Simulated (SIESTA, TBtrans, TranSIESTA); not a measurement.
# Green-function transport: 2 layers of Al in Cu(100), on the host's in-plane sites (partly relaxed at zero bias, lead layers held), part 2 of 2

Which level of theory is enough for the transmission of 2 layers of Al in Cu(100), on the host's in-plane sites (partly relaxed at zero bias, lead layers held)? The current runs along the third cell vector; the first and last atoms are layers of the leads.

SIESTA 5.4.2, TranSIESTA 5.4.2 and TBtrans 5.4.2; PBE, numerical atomic orbitals (DZP), PseudoDojo norm-conserving files converted to PSML; periodic bulk run (the session's first sound run).

So far, conductance (G₀): step 5 (transmission at zero bias) 0.724; step 7 (case periodic cell) 0.724; step 9 (case basis SZP, periodic cell) 0.740.

In doubt: a PseudoDojo file used here is known to give poor structures and forces (steps 12, 13), which bears on pressures, cells, forces and phonons.

### 11. T(E) at 0 V, case functional LDA, periodic cell

This step: LDA, numerical atomic orbitals (DZP), PseudoDojo norm-conserving files converted to PSML; Hamiltonian of the periodic cell between leads' self-energies (TBtrans 5.4.2).

The input, TBT.fdf:

```
TS.Voltage 0 eV
TBT.HS DEV.TSHS
%block TBT.k
  20 0 0 0.0
  0 20 0 0.0
  0 0 1 0.0
%endblock TBT.k
%block TBT.Contour.line
  from -0.62 eV to 0.62 eV
  delta 0.04 eV
  method mid-rule
%endblock TBT.Contour.line
TBT.T.Bulk true
TBT.DOS.Gf true
TBT.T.Eig 0
TBT.Elecs.Eta 0.0001 eV
%include DEV.fdf
```

On the command line:

```sh
OMP_NUM_THREADS=1 mpirun -n 4 tbtrans TBT.fdf > lda.tbt0.out
```

Elapsed: 91 s, on 4 MPI ranks of Arm Neoverse V1, shared host; peak memory 0.2 GiB.

One spin. Transmission against energy, zero at the Fermi level:

```csv
energy (eV),transmission
-0.600,0.653
-0.560,0.659
-0.520,0.660
-0.480,0.654
-0.440,0.647
-0.400,0.652
-0.360,0.668
-0.320,0.692
-0.280,0.704
-0.240,0.700
-0.200,0.691
-0.160,0.709
-0.120,0.731
-0.080,0.741
-0.040,0.745
0.000,0.729
0.040,0.734
0.080,0.767
0.120,0.780
0.160,0.776
0.200,0.788
0.240,0.795
0.280,0.793
0.320,0.782
0.360,0.808
0.400,0.819
0.440,0.823
0.480,0.819
0.520,0.801
0.560,0.776
0.600,0.769
```

The conductance is 0.739 G0, 2.1 % over that of the case PBE, DZP. Per area that is a resistance of 0.00116 Ω µm², or 0.205 fΩ m² once the contact resistance of the lead's 0.8971 channels (thermal mean) is taken off.

### 12. The junction at zero bias

This step: PBE, numerical atomic orbitals (DZP), PseudoDojo norm-conserving files converted to PSML; periodic run of the junction (SIESTA 5.4.2).

 The transverse mesh named in this case acts in the transmission step alone.

The input, DEV.fdf:

```
SystemLabel DEV
NumberOfAtoms 14
NumberOfSpecies 2
%block ChemicalSpeciesLabel
  1 29 Cu
  2 13 Al
%endblock ChemicalSpeciesLabel
LatticeConstant 1.0 Ang
%block LatticeVectors
  2.573869 0.000000 0.000000
  0.000000 2.573869 0.000000
  0.000000 0.000000 26.816698
%endblock LatticeVectors
AtomicCoordinatesFormat Ang
%block AtomicCoordinatesAndAtomicSpecies
  0.000000 0.000000 0.910000 1
  1.286934 1.286934 2.730000 1
  0.000000 0.000000 4.550000 1
  1.286934 1.286934 6.370000 1
  0.000000 0.000000 8.191225 1
  1.286934 1.286934 10.138176 1
  0.000000 0.000000 12.102962 2
  1.286934 1.286934 14.713720 2
  0.000000 0.000000 16.678540 1
  1.286934 1.286934 18.625475 1
  0.000000 0.000000 20.446698 1
  1.286934 1.286934 22.266698 1
  0.000000 0.000000 24.086698 1
  1.286934 1.286934 25.906698 1
%endblock AtomicCoordinatesAndAtomicSpecies
XC.Functional GGA
XC.Authors PBE
PAO.BasisSize DZP
PAO.EnergyShift 0.01 Ry
PAO.SplitNorm 0.15
Mesh.Cutoff 300 Ry
ElectronicTemperature 300 K
Spin non-polarized
MaxSCFIterations 200
SCF.MustConverge true
SCF.DM.Tolerance 0.0001
SCF.H.Tolerance 0.001 eV
SCF.Mixer.Method Pulay
SCF.Mixer.Weight 0.05
SCF.Mixer.History 10
WriteMullikenPop 1
%block kgrid.MonkhorstPack
  10 0 0 0.0
  0 10 0 0.0
  0 0 2 0.0
%endblock kgrid.MonkhorstPack
%block TS.Elecs
  Left
  Right
%endblock TS.Elecs
%block TS.Elec.Left
  HS ELEC.TSHS
  DM-init bulk
  chemical-potential Left
  semi-inf-direction -A3
  electrode-position 1
  bulk true
  Eta 0.0001 eV
  Out-of-core true
  tbt.Out-of-core false
%endblock TS.Elec.Left
%block TS.Elec.Right
  HS ELEC.TSHS
  DM-init bulk
  chemical-potential Right
  semi-inf-direction +A3
  electrode-position end -1
  bulk true
  Eta 0.0001 eV
  Out-of-core true
  tbt.Out-of-core false
%endblock TS.Elec.Right
%block TS.ChemPots
  Left
  Right
%endblock TS.ChemPots
%block TS.ChemPot.Left
  mu V/2
  contour.eq
    begin
      C-Left
      T-Left
    end
%endblock TS.ChemPot.Left
%block TS.Contour.C-Left
  part circle
  from -130.0 eV + V/2 to -10 kT + V/2
  points 40
  method g-legendre
%endblock TS.Contour.C-Left
%block TS.Contour.T-Left
  part tail
  from prev to inf
  points 10
  method g-fermi
%endblock TS.Contour.T-Left
%block TS.ChemPot.Right
  mu -V/2
  contour.eq
    begin
      C-Right
      T-Right
    end
%endblock TS.ChemPot.Right
%block TS.Contour.C-Right
  part circle
  from -130.0 eV - V/2 to -10 kT - V/2
  points 40
  method g-legendre
%endblock TS.Contour.C-Right
%block TS.Contour.T-Right
  part tail
  from prev to inf
  points 10
  method g-fermi
%endblock TS.Contour.T-Right
TS.Elecs.Neglect.Principal true
TS.Contours.Eq.Pole 2.5 eV
%block TS.Contours.nEq
  neq
%endblock TS.Contours.nEq
%block TS.Contour.nEq.neq
  part line
  from -|V|/2 - 5 kT to |V|/2 + 5 kT
  delta 0.02 eV
  method mid-rule
%endblock TS.Contour.nEq.neq
Diag.ParallelOverK true
SaveElectrostaticPotential true
DM.UseSaveDM true
SolutionMethod diagon
TS.HS.Save true
```

On the command line:

```sh
OMP_NUM_THREADS=1 mpirun -n 4 siesta DEV.fdf > dense.scf0.out
```

The job ended after 91 s (4 MPI ranks; peak memory 0.93 GiB).

Counted from each run's Fermi level, the end layer's on-site energies lie 0.0077 eV from those of the bulk electrode, a small step on average.

### 13. T(E) at 0 V

This step: PBE, numerical atomic orbitals (DZP), PseudoDojo norm-conserving files converted to PSML; Hamiltonian of the periodic cell between leads' self-energies (TBtrans 5.4.2).

TBT.fdf: that of step 11 with these lines changed.

```diff
@@ -3,4 +3,4 @@
 %block TBT.k
-  20 0 0 0.0
-  0 20 0 0.0
+  40 0 0 0.0
+  0 40 0 0.0
   0 0 1 0.0
```

On the command line:

```sh
OMP_NUM_THREADS=1 mpirun -n 4 tbtrans TBT.fdf > dense.tbt0.out
```

Run time: 6 min. Hardware: 4 MPI ranks; peak memory 0.24 GiB.

One spin. Table of transmission by energy, zero at the Fermi level:

```csv
energy (eV),transmission
-0.600,0.649
-0.560,0.657
-0.520,0.660
-0.480,0.669
-0.440,0.671
-0.400,0.684
-0.360,0.694
-0.320,0.704
-0.280,0.713
-0.240,0.719
-0.200,0.723
-0.160,0.727
-0.120,0.735
-0.080,0.733
-0.040,0.740
0.000,0.733
0.040,0.732
0.080,0.737
0.120,0.739
0.160,0.738
0.200,0.750
0.240,0.754
0.280,0.758
0.320,0.753
0.360,0.767
0.400,0.772
0.440,0.782
0.480,0.778
0.520,0.780
0.560,0.778
0.600,0.769
```

The conductance is 0.735 G0, 1.5 % over that of the case PBE, DZP. Per area that is a resistance of 0.00116 Ω µm², or 0.223 fΩ m² once the contact resistance of the lead's 0.9082 channels (thermal mean) is taken off.

### 14. Levels compared

This step: transmission of one junction over levels of basis, functional and code, with cost (SIESTA post-processed).

The levels are set side by side. They share one geometry, unless a row names other leads, so they differ by the settings that each row names.

Times from shared hosts. Ladder, by row:

```csv
level,program,"T at E_F, sum over listed spins",conductance (G0),r.m.s. of T(E) from the first row,"core-minutes, all zero-bias steps"
"PBE, DZP",TBtrans,0.7159,0.7236,0,19.28
periodic cell,TBtrans,0.7141,0.7236,0.001522,13.19
"basis SZP, periodic cell",TBtrans,0.7363,0.7396,0.01684,5.78
"functional LDA, periodic cell",TBtrans,0.7294,0.7386,0.01551,12.34
"periodic cell, transverse k mesh 40×40",TBtrans,0.7325,0.7346,0.02753,31.01
```

1e-10 stands for smaller values and for energies where a level's lead has no channel. The transmission by energy, zero at the Fermi level:

```csv
energy (eV),"PBE, DZP",periodic cell,"basis SZP, periodic cell","functional LDA, periodic cell","periodic cell, transverse k mesh …"
-0.600,0.633,0.631,0.655,0.653,0.649
-0.520,0.643,0.644,0.640,0.660,0.660
-0.480,0.640,0.639,0.635,0.654,0.669
-0.440,0.630,0.630,0.638,0.647,0.671
-0.360,0.647,0.648,0.684,0.668,0.694
-0.280,0.688,0.689,0.688,0.704,0.713
-0.240,0.694,0.692,0.684,0.700,0.719
-0.200,0.679,0.679,0.706,0.691,0.723
-0.120,0.710,0.711,0.727,0.731,0.735
-0.040,0.728,0.726,0.723,0.745,0.740
0.000,0.716,0.714,0.736,0.729,0.733
0.040,0.720,0.724,0.754,0.734,0.732
0.120,0.768,0.767,0.766,0.780,0.739
0.200,0.772,0.773,0.784,0.788,0.750
0.240,0.781,0.781,0.783,0.795,0.754
0.280,0.781,0.780,0.767,0.793,0.758
0.360,0.795,0.796,0.808,0.808,0.767
0.440,0.811,0.812,0.818,0.823,0.782
0.480,0.807,0.809,0.810,0.819,0.778
0.520,0.790,0.792,0.783,0.801,0.780
0.600,0.752,0.750,0.733,0.769,0.769
```

### 15. Results

| Item | Value |
| --- | --- |
| conductance, PBE, DZP | 0.724 G₀ |
| conductance, periodic cell | 0.724 G₀ |
| conductance, basis SZP, periodic cell | 0.740 G₀ |
| conductance, functional LDA, periodic cell | 0.739 G₀ |
| conductance, periodic cell, transverse k mesh 40×40 | 0.735 G₀ |

In words: The conductance is 0.724 G0 by PBE, DZP and spans 0.724 (periodic cell) to 0.740 G0 (basis SZP, periodic cell) over the 5 levels of the ladder counted here; side tests aren't counted. So the choice moves it by 2.2 %; the share of each level's own lead channels that is reflected runs from 18 to 19 %. In the case PBE, DZP the junction passes 81 % of what the lead's channels allow. Among rungs that give a conductance the cost spans 5.8 to 31 core-minutes on shared hosts, where costs within about 30 % count as alike and the number of cycles enters too; among the ladder's rungs the cheapest within 10 % of the conductance by PBE, DZP is basis SZP, periodic cell, a match at the Fermi level that need not hold over the whole curve. The relaxation did not reach its force limit, so the geometry of all these runs is only partly relaxed. T(E) is not on one transverse mesh throughout (20×20 and 40×40), so differences between cases hold the meshes' errors too. TranSIESTA warns that the electrodes have fewer than the 20 k-points along the current that it recommends. The first level has open boundaries; rungs on a periodic cell are best compared with each other, since against an open run the change of boundary enters too. The film keeps the host's in-plane lattice and layer stacking, a strained phase that need not be stable. Of the session's 17 records, 4 are not shown: repeated electrode runs and relaxations, cycles of the same form as earlier ones, some side tests of settings, or summaries that rest on unsound runs.

[Logs are printed without paths, hosts, clocks, repeated set-up lines and the standing remarks that a program may print on its own settings, such as how far it seeks lower states.]

[Hosts, paths, dates, database ids (printed as entryN), source tags and the programs' standing remarks are cut or masked in the printed files.]
